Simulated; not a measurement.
# 3-layer 1T-PbCl2 (AA) in a perpendicular field

Aim: how the 3-layer 1T-PbCl2 (AA) screens a field along its normal, and what the field does to its bands. A positive field points along +c.

Calculated with an electronic-structure code; plane-wave DFT, PBE-D3(BJ), built-in PAW.

## Step 1: Set-up

The cell holds 9 atoms: 6 Cl and 3 Pb. Its edges and angles: a = 3.375 Å, b = 3.375 Å, c = 60.783 Å, α = 90.0°, β = 90.0°, γ = 120.0°. Regions: layer 1: 1T-PbCl2, 3 atoms (2 Cl and 1 Pb); layer 2: 1T-PbCl2, 3 atoms (2 Cl and 1 Pb); layer 3: 1T-PbCl2, 3 atoms (2 Cl and 1 Pb). Vacuum lies along c.

## Step 2: Relaxing the slab

The starting cell is a guess, so the in-plane lattice and the atoms are relaxed first, with the slab cut off from its images along the normal.

Contents of input.yaml:

```yaml
crystal:
  lattice:
    - [3.374642, 0.0, 0.0]
    - [-1.687321, 2.9225257007, 0.0]
    - [0.0, 0.0, 60.7829338633]
  atoms:
    - { symbol: Cl, position: [0.6666666667, 0.3333333333, 0.3775730874] }
    - { symbol: Pb, position: [0.0, 0.0, 0.4013816723] }
    - { symbol: Cl, position: [0.3333333333, 0.6666666667, 0.4251902573] }
    - { symbol: Cl, position: [0.6666666667, 0.3333333333, 0.4761914151] }
    - { symbol: Pb, position: [0.0, 0.0, 0.5] }
    - { symbol: Cl, position: [0.3333333333, 0.6666666667, 0.5238085849] }
    - { symbol: Cl, position: [0.6666666667, 0.3333333333, 0.5748097427] }
    - { symbol: Pb, position: [0.0, 0.0, 0.5986183277] }
    - { symbol: Cl, position: [0.3333333333, 0.6666666667, 0.6224269126] }
  periodic: [true, true, false]
kpoints:
  mp_grid: { grid: [12, 12, 1] }
hamiltonian:
  xc: pbe
  dispersion: d3bj
scf:
  occupations: { method: fermi_dirac, width: 0.05 }
  convergence: { dr2_threshold: 1.0e-09 }
relax:
  f_tol: 0.004
  max_steps: 90
  cell: {}
output:
  write_potential: true
  write_density: true
  volumetric_format: npy
```

Run with:

```bash
> dft run input.yaml --threads 4 --pin off --max-ram 6144MiB --backend cpu --events-out ev --progress --plain --runs-dir out
```

Numbers of over 12 decimals in the logs are rounded to 6 here.

Output:

```text
Warning: relax.cell: scf.convergence.dr2_threshold = 1e-9 eV is looser than the 1.45358133921e-10 eV advised for a relaxation that steers and ends on the stress (1e-10 eV for each atom of the cell: 9, times the square of relax.cell.stress_2d_tol = 0.05 N/m over 24.9 Å (the atoms' height at the walk's start and 5 Å past either face), 2.009e-2 GPa, over a crystal's default 0.05). What an SCF threshold leaves in a stress goes as its square root, and in the free energy as the threshold itself, and one threshold admits the most on a small cell: [figures from the program's tests cut] Set scf.convergence.dr2_threshold to 1.45358133921e-10 eV or tighter. [rest of the remark cut]
Engine: dft, x86_64-unknown-linux-gnu
Pseudopotentials: kind: paw
Pseudopotential: Cl, paw, valence charge 7, recommended cutoff 420 eV (normal), Cl.paw
Pseudopotential: Pb, paw, valence charge 14, recommended cutoff 420 eV (normal), Pb.paw
Functional definition: PBE
  parameter kappa = 0.804
  parameter beta = 0.066725
  exchange = pbe_x(kappa = kappa, mu = beta*pi^2/3)
  correlation = pbe_c(beta = beta)
Crystal: 9 atoms, lattice volume = 599.470 Å³
Basis set: ecut = 420 eV, 11807 PW (Γ), exchange–correlation on 48×48×864 points (8 copies of the dense FFT grid, shifted against one another)
Bands: 51, of which v1, the nominal top of the filled ones, is band 42 counted from 1 (41 counted from 0)
Symmetry: 12 space group operations
Space group: P-3m1 (ITA 164), of the structure as read, at distance tolerance 8.4e-5 Å
k-points: 19 of 144
Non-local potential: Cl, projectors of the file, l = 0: 2, l = 1: 2, l = 2: 2
Non-local potential: Pb, projectors of the file, l = 0: 2, l = 1: 2, l = 2: 2, l = 3: 2
PAW form: soft (Blöchl's): semilocal exchange-correlation on the pseudo side does not see the compensation charge
PAW one-centre angular grid: Cl, 110 points (default); XC on 64 Gauss nodes
PAW one-centre angular grid: Pb, 590 points (default); XC on 64 Gauss nodes
Initial density: superposition of atomic densities (neutral atoms: chi_scale 0, normalization atom), corrected by the library's trained network
Initial wavefunctions: pseudopotential atomic-orbital guess
Functional: x = pbe(κ = 0.804, μ = 0.219515), c = pbe(β = 0.066725)
SCF iter   1: F=—  HF=-42191.916180 eV  |F-HF|=—  |Δ(HF+E_count)|=         —  Δρ=3.10e-3  dr2=9.19e-2  ethr=1.77e-3  ⟨swp⟩=22.1  Hψ=9103  notcnv=0  defer=7
preconditioner: auto → Resta (q_TF=auto, 1.966 Å⁻¹)  ε∞=1.8  [insulator: Δε(μ)=1.815 eV  Ē_g=15.677 eV  σ=0.050 eV  W_gap=1.00  n_scr=38 (ndim 8)  ℏωp=13.9 eV  f_vac=0.698  D(μ)=0.00/eV (n_scr^D=0)  ε∞_Penn≈1.8  vacuum switching on, ρ_ref=1.8e-2 e/Å³]
SCF iter   2: F=—  HF=-42191.893872 eV  |F-HF|=—  |Δ(HF+E_count)|=   2.23e-2  Δρ=2.10e-3  dr2=4.55e-2  ethr=1.09e-4  ⟨swp⟩=5.3  Hψ=3097  notcnv=0  defer=56
SCF iter   3: F=—  HF=-42191.895775 eV  |F-HF|=—  |Δ(HF+E_count)|=   1.90e-3  Δρ=1.40e-3  dr2=4.42e-2  ethr=5.42e-5  ⟨swp⟩=4.1  Hψ=1971  notcnv=0  defer=56
SCF iter   4: F=—  HF=-42191.891496 eV  |F-HF|=—  |Δ(HF+E_count)|=   4.28e-3  Δρ=5.59e-4  dr2=2.32e-3  ethr=5.27e-5  ⟨swp⟩=4.2  Hψ=1802  notcnv=0  defer=55
SCF iter   5: F=—  HF=-42191.891812 eV  |F-HF|=—  |Δ(HF+E_count)|=   3.16e-4  Δρ=1.47e-4  dr2=2.70e-4  ethr=2.77e-6  ⟨swp⟩=3.2  Hψ=2092  notcnv=0  defer=55
SCF iter   6: F=—  HF=-42191.891792 eV  |F-HF|=—  |Δ(HF+E_count)|=   2.00e-5  Δρ=3.82e-5  dr2=7.84e-6  ethr=3.21e-7  ⟨swp⟩=3.2  Hψ=2039  notcnv=0  defer=55
SCF iter   7: F=—  HF=-42191.891790 eV  |F-HF|=—  |Δ(HF+E_count)|=   2.04e-6  Δρ=1.24e-5  dr2=7.36e-7  ethr=9.33e-9  ⟨swp⟩=3.5  Hψ=2452  notcnv=0  defer=55
SCF iter   8: F=—  HF=-42191.891808 eV  |F-HF|=—  |Δ(HF+E_count)|=   1.81e-5  Δρ=2.88e-6  dr2=1.11e-7  ethr=8.76e-10  ⟨swp⟩=3.6  Hψ=2205  notcnv=0  defer=55
SCF iter   9: F=—  HF=-42191.891808 eV  |F-HF|=—  |Δ(HF+E_count)|=   6.92e-8  Δρ=5.76e-7  dr2=2.88e-9  ethr=1.32e-10  ⟨swp⟩=3.5  Hψ=2266  notcnv=0  defer=54
SCF iter  10: F=-42191.891808 eV  HF=-42191.891808 eV  |F-HF|=2.04e-10  |Δ(HF+E_count)|=  3.71e-10  Δρ=1.97e-7  dr2=4.99e-10  ethr=1.19e-12  ⟨swp⟩=14.4  Hψ=9656  notcnv=0
SCF 1 converged in 10 iterations: F = -42191.891808 eV  dr2 = 4.99e-10
  greatest PAW one-centre occupation: 0.986 electrons in one spin orbital (limit 2), on the Pb atom at site 7 (counted from 0), in its partial waves of l = 2
relax step   1: F+E_penalty+E_count = -42191.89180813 eV  Δ(F+E_penalty+E_count) = +0.000e0 eV  max|allowed force component| = 7.411e0 eV/Å  Δτ_max = 0.0000 Å  P = +117.771 N/m  Ω = 599.470 Å³  fix = [c, alpha, beta]  reactions: c +0.000 N/m  (10 SCF iters, accepted)
Crystal: 9 atoms, lattice volume = 636.268 Å³
Basis set: ecut = 420 eV, 12377 PW (Γ), exchange–correlation on 48×48×864 points (8 copies of the dense FFT grid, shifted against one another)
Initial density: handed on by an earlier stage of this run
Initial wavefunctions: those handed on with the density
iter 1 solved again at ethr=7.03e-4 eV; its pass at ethr=3.10e-3 eV (dr2=5.90e-1 eV) is discarded
SCF iter   1: F=—  HF=-42201.447906 eV  |F-HF|=—  |Δ(HF+E_count)|=         —  Δρ=5.56e-3  dr2=5.90e-1  ethr=7.03e-4  ⟨swp⟩=2.9  Hψ=7630  notcnv=0
preconditioner: auto → Resta (q_TF=auto, 1.947 Å⁻¹)  ε∞=1.8  [insulator: Δε(μ)=2.229 eV  Ē_g=14.750 eV  σ=0.050 eV  W_gap=1.00  n_scr=36 (ndim 8)  ℏωp=13.5 eV  f_vac=0.694  D(μ)=0.00/eV (n_scr^D=0)  ε∞_Penn≈1.8  vacuum switching on, ρ_ref=1.6e-2 e/Å³]
SCF iter   2: F=—  HF=-42201.309488 eV  |F-HF|=—  |Δ(HF+E_count)|=   1.38e-1  Δρ=2.08e-3  dr2=3.26e-2  ethr=7.02e-4  ⟨swp⟩=4.2  Hψ=2060  notcnv=0  defer=8
SCF iter   3: F=—  HF=-42201.308362 eV  |F-HF|=—  |Δ(HF+E_count)|=   1.13e-3  Δρ=1.09e-3  dr2=7.16e-3  ethr=3.88e-5  ⟨swp⟩=3.5  Hψ=2271  notcnv=0  defer=22
SCF iter   4: F=—  HF=-42201.310965 eV  |F-HF|=—  |Δ(HF+E_count)|=   2.60e-3  Δρ=6.16e-4  dr2=1.23e-2  ethr=8.52e-6  ⟨swp⟩=3.8  Hψ=2429  notcnv=0  defer=21
SCF iter   5: F=—  HF=-42201.309912 eV  |F-HF|=—  |Δ(HF+E_count)|=   1.05e-3  Δρ=1.55e-4  dr2=1.62e-4  ethr=8.52e-6  ⟨swp⟩=2.8  Hψ=1625  notcnv=0  defer=21
SCF iter   6: F=—  HF=-42201.310026 eV  |F-HF|=—  |Δ(HF+E_count)|=   1.13e-4  Δρ=5.53e-5  dr2=1.96e-5  ethr=1.93e-7  ⟨swp⟩=3.3  Hψ=2311  notcnv=0  defer=21
SCF iter   7: F=—  HF=-42201.310029 eV  |F-HF|=—  |Δ(HF+E_count)|=   3.07e-6  Δρ=1.50e-5  dr2=1.68e-6  ethr=2.33e-8  ⟨swp⟩=3.3  Hψ=2291  notcnv=0  defer=21
SCF iter   8: F=—  HF=-42201.310043 eV  |F-HF|=—  |Δ(HF+E_count)|=   1.42e-5  Δρ=4.41e-6  dr2=1.02e-7  ethr=2.00e-9  ⟨swp⟩=3.2  Hψ=2328  notcnv=0  defer=22
[...]
relax step   9: F+E_penalty+E_count = -42208.03891373 eV  Δ(F+E_penalty+E_count) = -2.135e-1 eV  max|allowed force component| = 1.116e-3 eV/Å  Δτ_max = 0.0000 Å  P = +3.119 N/m  Ω = 907.491 Å³  fix = [c, alpha, beta]  reactions: c +0.000 N/m  stress off target by 3.12e0 N/m on what of the cell is left free  SCF on the basis re-selected at this cell (its energy is not comparable with the rows above)  (7 SCF iters)
relax step  10: F+E_penalty+E_count = -42208.12590397 eV  Δ(F+E_penalty+E_count) = -8.699e-2 eV  max|allowed force component| = 1.153e-2 eV/Å  Δτ_max = 0.1064 Å  P = +1.518 N/m  Ω = 943.822 Å³  energy of the carried Pulay correction = -7.321e-4 eV  fix = [c, alpha, beta]  reactions: c +0.000 N/m  (9 SCF iters, accepted)
relax step  11: F+E_penalty+E_count = -42208.16275102 eV  Δ(F+E_penalty+E_count) = -3.685e-2 eV  max|allowed force component| = 2.657e-2 eV/Å  Δτ_max = 0.1495 Å  P = -0.129 N/m  Ω = 985.536 Å³  energy of the carried Pulay correction = -1.702e-3 eV  fix = [c, alpha, beta]  reactions: c -0.000 N/m  (9 SCF iters, accepted)
relax step  12: F+E_penalty+E_count = -42208.16812276 eV  Δ(F+E_penalty+E_count) = -5.372e-3 eV  max|allowed force component| = 1.615e-2 eV/Å  Δτ_max = 0.1150 Å  P = -0.097 N/m  Ω = 991.734 Å³  energy of the carried Pulay correction = -1.858e-3 eV  fix = [c, alpha, beta]  reactions: c -0.000 N/m  (9 SCF iters, accepted)
relax step  13: F+E_penalty+E_count = -42208.17006678 eV  Δ(F+E_penalty+E_count) = -1.944e-3 eV  max|allowed force component| = 8.725e-3 eV/Å  Δτ_max = 0.1164 Å  P = +0.013 N/m  Ω = 994.962 Å³  energy of the carried Pulay correction = -1.941e-3 eV  fix = [c, alpha, beta]  reactions: c +0.000 N/m  (9 SCF iters, accepted)
relax step  14: F+E_penalty+E_count = -42208.17012110 eV  Δ(F+E_penalty+E_count) = -5.432e-5 eV  max|allowed force component| = 2.247e-3 eV/Å  Δτ_max = 0.0126 Å  P = +0.000 N/m  Ω = 994.455 Å³  energy of the carried Pulay correction = -1.928e-3 eV  fix = [c, alpha, beta]  reactions: c +0.000 N/m  (7 SCF iters, accepted)
iter 1 solved again at ethr=6.17e-8 eV; its pass at ethr=3.10e-3 eV (dr2=5.18e-5 eV) is discarded
SCF iter   1: F=—  HF=-42208.171231 eV  |F-HF|=—  |Δ(HF+E_count)|=         —  Δρ=5.08e-5  dr2=4.71e-6  ethr=6.17e-8  ⟨swp⟩=6.1  Hψ=10408  notcnv=0
preconditioner: auto → Resta (q_TF=auto, 1.807 Å⁻¹)  ε∞=1.7  [insulator: Δε(μ)=2.846 eV  Ē_g=13.360 eV  σ=0.050 eV  W_gap=1.00  n_scr=112 (ndim 8)  ℏωp=10.8 eV  f_vac=0.712  D(μ)=0.00/eV (n_scr^D=0)  ε∞_Penn≈1.7  vacuum switching on, ρ_ref=1.3e-2 e/Å³]
SCF iter   2: F=—  HF=-42208.171815 eV  |F-HF|=—  |Δ(HF+E_count)|=   5.84e-4  Δρ=2.43e-5  dr2=8.91e-7  ethr=5.61e-9  ⟨swp⟩=2.1  Hψ=1657  notcnv=0
SCF iter   3: F=—  HF=-42208.171885 eV  |F-HF|=—  |Δ(HF+E_count)|=   6.98e-5  Δρ=4.27e-6  dr2=5.23e-8  ethr=1.06e-9  ⟨swp⟩=2.8  Hψ=2165  notcnv=0
SCF iter   4: F=—  HF=-42208.171889 eV  |F-HF|=—  |Δ(HF+E_count)|=   4.66e-6  Δρ=8.51e-7  dr2=7.01e-9  ethr=6.22e-11  ⟨swp⟩=2.9  Hψ=1952  notcnv=0
SCF iter   5: F=-42208.171889 eV  HF=-42208.171889 eV  |F-HF|=7.25e-9  |Δ(HF+E_count)|=   1.75e-7  Δρ=1.70e-7  dr2=3.97e-10  ethr=1.19e-12  ⟨swp⟩=15.2  Hψ=8385  notcnv=0
SCF 15 converged in 5 iterations: F = -42208.171889 eV  dr2 = 3.97e-10
relax step  15: F+E_penalty+E_count = -42208.17188946 eV  Δ(F+E_penalty+E_count) = -1.768e-3 eV  max|allowed force component| = 2.233e-3 eV/Å  Δτ_max = 0.0000 Å  P = -0.003 N/m  Ω = 994.455 Å³  fix = [c, alpha, beta]  reactions: c -0.000 N/m  stress off target by 3.44e-3 N/m on what of the cell is left free  SCF on the basis re-selected at this cell (its energy is not comparable with the rows above)  (5 SCF iters)
basis re-selected at this cell: Δ(F+E_penalty+E_count) = -1.768e-3 eV, ΔP = -0.004 N/m vs the last step (what re-selecting the basis moved, of the pressure what is left beyond the Pulay correction that the steps carried, after the strain that the cell walked since its last selection, with what the two solves' SCF thresholds leave and, on support functions, any second-order correction that the steps lacked; it is no m [...]
WARN: The output density's exchange-correlation potential varies sharply where the density is thin. Do not read a vacuum level from v_tot or v_xc, or from such a field of the output density. On a cell that repeats whose density bears no net charge and no dipole along the vacuum's axis use v_es (v_loc + v_h of the components); under efield.dipole_correction with no amplitude use v_es + v_field, which holds any externa [...]
SCF converged after 5 iterations
Free energy (F): -42208.171889 eV
Harris-Foulkes:  -42208.171889 eV  (|F-HF|=7.25e-9)
Internal energy: -42208.171889 eV  (E = F + TS)
E sigma→0 (E₀):  -42208.171889 eV
Fermi energy:    -5.724884 eV
--- Per-component energies (eV) ---
  E_band       = -1329.670853
  E_kinetic    = 1821.813308
  E_local      = -382226.716728  (includes V_loc(G=0)·N_el)
  E_nonlocal   = 1220.995264
  E_hartree    = 189974.376346
  E_xc         = -1306.092401
  E_vxc        = -1129.352061  (∫ρ·V_xc dr)
  E_paw        = -35160.623560  (= ΣΔE_a)
  E_vpaw       = -965.158897  (= ΣTr[D̂ρ^β])
  E_aug_tail   = 0.000682  (compensation charges beyond the density's cutoff)
  E_ewald      = 183469.783839
  E_disp       = -1.708639  (pairwise vdW)
  E_smearing   = -0.000000  (= −TS)
  E_closure    = -0.000000  (closes the sum)
  Σ components = -42208.171889   (vs F -42208.171889, Δ=0.00e0)
--- Forces (eV/Å), atoms counted from 1 ---
  atom   1  Cl     0.00000000    -0.00000000    -0.00217728
  atom   2  Pb     0.00000000    -0.00000000     0.00223260
  atom   3  Cl     0.00000000     0.00000000     0.00021236
  atom   4  Cl     0.00000000    -0.00000000     0.00063915
  atom   5  Pb    -0.00000000     0.00000000     0.00000000
  atom   6  Cl     0.00000000     0.00000000    -0.00063915
  atom   7  Cl     0.00000000    -0.00000000    -0.00021236
  atom   8  Pb    -0.00000000     0.00000000    -0.00223260
  atom   9  Cl     0.00000000     0.00000000     0.00217728
  max |Σ_I F_I| component: 9.25e-18 eV/Å
--- 2D stress c σ (N/m, compression-positive) ---
       -0.003437      -0.000000      -0.000000
       -0.000000      -0.003437       0.000000
       -0.000000       0.000000      -0.000000
  P = ½ c Tr σ = -0.0034 N/m
--- Band table (eV; the first three rows and the last of 19) ---
  k-point 0: bands = [... 38 lower, -8.2327, -8.1321, -7.7476, -7.5364, -4.3438, -4.2333, -4.1128, -2.5565, ... 5 higher]
  k-point 1: bands = [... 38 lower, -8.1796, -7.9654, -7.7131, -7.5556, -4.1863, -4.0830, -3.9697, -2.6005, ... 5 higher]
  k-point 2: bands = [... 38 lower, -8.1282, -7.7053, -7.6470, -7.5646, -3.8474, -3.7390, -3.6237, -2.8121, ... 5 higher]
  k-point 18: bands = [... 38 lower, -8.2053, -7.5004, -7.3356, -7.1900, -2.3437, -2.3437, -2.2045, -2.2045, ... 5 higher]
--- Relaxed structure (13 steps of the walk, 13 accepted, 2 SCFs on fresh bases) ---
  F+E_penalty+E_count = -42208.17188946 eV   max|allowed force component| = 2.233e-3 eV/Å   (the final SCF, on the basis selected at the relaxed cell)
  cell:  # Å, volume = 994.4550 Å³
    - [4.346467, 0, 0]
    - [-2.173234, 3.764151, 0]
    - [0, 0, 60.7829338633]
  atoms:
    - { symbol: Cl, position: [0.666667, 0.333333, 0.381265] }
    - { symbol: Pb, position: [1.788285784193524e-18, 3.57657156838722e-18, 0.406028] }
    - { symbol: Cl, position: [0.333333, 0.666667, 0.430624] }
    - { symbol: Cl, position: [0.666667, 0.333333, 0.475431] }
    - { symbol: Pb, position: [0, 0, 0.5] }
    - { symbol: Cl, position: [0.333333, 0.666667, 0.524569] }
    - { symbol: Cl, position: [0.666667, 0.333333, 0.569376] }
    - { symbol: Pb, position: [-1.788285784193581e-18, -3.576571568387301e-18, 0.593972] }
    - { symbol: Cl, position: [0.333333, 0.666667, 0.618735] }
```

Elapsed: 2.1 min, on 4 threads of Intel Xeon Platinum 8488C (Sapphire Rapids), shared host; peak memory 2.2 GiB; 8.3 min of CPU time.

Relaxation path:

```
step  energy less that of the first step (eV)  largest force component (eV/Å)  volume (Å³)
   1                                   0.0000                          7.4112       599.47
   2                                  -9.4182                          3.5225       636.27
   3                                 -13.3983                          1.3618       697.74
   4                                 -14.9368                          0.4988       762.17
   5                                 -15.6762                          0.0867       829.47
   6                                 -15.9293                          0.0519       898.85
   7                                 -15.9332                          0.0283       907.82
   8                                 -15.9336                          0.0004       907.49
  9*                                 -16.1471                          0.0011       907.49
  10                                 -16.2341                          0.0115       943.82
  11                                 -16.2709                          0.0266       985.54
  12                                 -16.2763                          0.0162       991.73
  13                                 -16.2783                          0.0087       994.96
  14                                 -16.2783                          0.0022       994.45
 15*                                 -16.2801                          0.0022       994.45
```

Relaxation steps marked * repeat the geometry before them on a plane-wave basis chosen anew for their cell, so energy and pressure can jump there.

The run keeps the 12 symmetry operations that it works with, so distortions that break them were not tested.

| cell as run | before | after | change |
| --- | --- | --- | --- |
| a (Å) | 3.375 | 4.346 | +28.8 % |
| b (Å) | 3.375 | 4.346 | +28.8 % |

The atoms that moved most (Å, along periodic axes as changes of fractional coordinates times the final cell, across vacuum about the mean position):

```
atom     dx     dy      dz  length
 Cl7  0.000  0.000  -0.330   0.330
 Cl3  0.000  0.000   0.330   0.330
 Pb2  0.000  0.000   0.282   0.282
 Pb8  0.000  0.000  -0.282   0.282
 Cl9  0.000  0.000  -0.224   0.224
 Cl1  0.000  0.000   0.224   0.224
 Cl4  0.000  0.000  -0.046   0.046
 Cl6  0.000  0.000   0.046   0.046
```

The relaxed structure:

```cif
data_structure
_symmetry_space_group_name_H-M 'P 1'
_symmetry_Int_Tables_number 1
_cell_length_a 4.3465
_cell_length_b 4.3465
_cell_length_c 60.7829
_cell_angle_alpha 90.000
_cell_angle_beta 90.000
_cell_angle_gamma 120.000
_cell_volume 994.46
loop_
_atom_site_label
_atom_site_type_symbol
_atom_site_fract_x
_atom_site_fract_y
_atom_site_fract_z
_atom_site_occupancy
Cl1 Cl 0.66667 0.33333 0.38126 1
Pb2 Pb 0.00000 0.00000 0.40603 1
Cl3 Cl 0.33333 0.66667 0.43062 1
Cl4 Cl 0.66667 0.33333 0.47543 1
Pb5 Pb 0.00000 0.00000 0.50000 1
Cl6 Cl 0.33333 0.66667 0.52457 1
Cl7 Cl 0.66667 0.33333 0.56938 1
Pb8 Pb 0.00000 0.00000 0.59397 1
Cl9 Cl 0.33333 0.66667 0.61874 1
```

Numbers from this step:

```yaml
gap_on_the_k_mesh: 2.846 eV
```

The lattice constant a goes from 3.375 to 4.346 Å.

(Part 1 of 3 ends here.)

[Logs are printed without paths, hosts, clocks, repeated set-up lines and the standing remarks that a program may print on its own settings, such as how far it seeks lower states.]

[Hosts, paths, dates, database ids (printed as entryN), source tags and the programs' standing remarks are cut or masked in the printed files.]

[Maps of the electrostatic potential energy from the program leave out the sawtooth potential of an applied field or a dipole correction, so their vacuum need not be flat; planar profiles and work functions include it.]
